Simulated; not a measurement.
# Calculated records

Some values are withheld and marked by numbers in brackets.

```
! title: (BeTe)2(CuCl)2 [001] superlattice, started as zinc blende: phonons and vibrational spectra
! method: DFT LDA, scalar-relativistic, plane waves, PAW
! program: unnamed code
! settings of one run: cutoff 420 eV, 12×12×4 k-mesh, Methfessel-Paxton occupations, smearing width 0.2 eV
! cost: 1 run, 20 min in all on 4 threads of Arm Neoverse V1, shared host (the runs of this entry)
! notes: The structure was built from a prototype and need not be the compound’s stable phase. With no gap, or one that is small against the smearing, the frequencies hang on the k mesh and the smearing, most of all near Kohn anomalies. A semilocal functional can close a gap that the real compound would have, so the metallic treatment may be an artefact of the level. Spin-orbit coupling is left out, which can matter for the heavy elements here. The starting cell was built on a prototype and not taken from a measurement, so the phase need not exist. These are harmonic frequencies at zero temperature: [rest of the remark cut]
! space group (within 0.01 Å): Pmm2
! volume per atom: 19.7 Å³
! electronic character: no gap on this mesh
! highest optical mode at the zone centre (no LO-TO term): 535 cm⁻¹
! lowest optical zone-centre mode: [1]
! imaginary modes at Γ (the only wavevector solved): yes
CELL_PARAMETERS angstrom
2.73743 2.73743 0.00000
-2.78427 2.78427 0.00000
0.00000 0.00000 10.33855
ATOMIC_POSITIONS crystal
Be 0.00000 0.00000 0.98101
Be 0.50000 0.50000 0.24855
Cl 0.50000 0.00000 0.64761
Cl 0.00000 0.50000 0.87501
Cu 0.00000 0.00000 0.51665
Cu 0.50000 0.50000 0.74645
Te 0.50000 0.00000 0.10813
Te 0.00000 0.50000 0.37660
```

**Question.** What are the withheld values?

[1] lowest optical zone-centre mode ((BeTe)2(CuCl)2 [001] superlattice, started as zinc blende): -185 cm⁻¹. A zone-centre mode is imaginary (185.0i cm⁻¹), so this structure is not a minimum of the energy.

[Logs are printed without paths, hosts, clocks, repeated set-up lines and the standing remarks that a program may print on its own settings, such as how far it seeks lower states.]

[Hosts, paths, dates, database ids (printed as entryN), source tags and the programs' standing remarks are cut or masked in the printed files.]
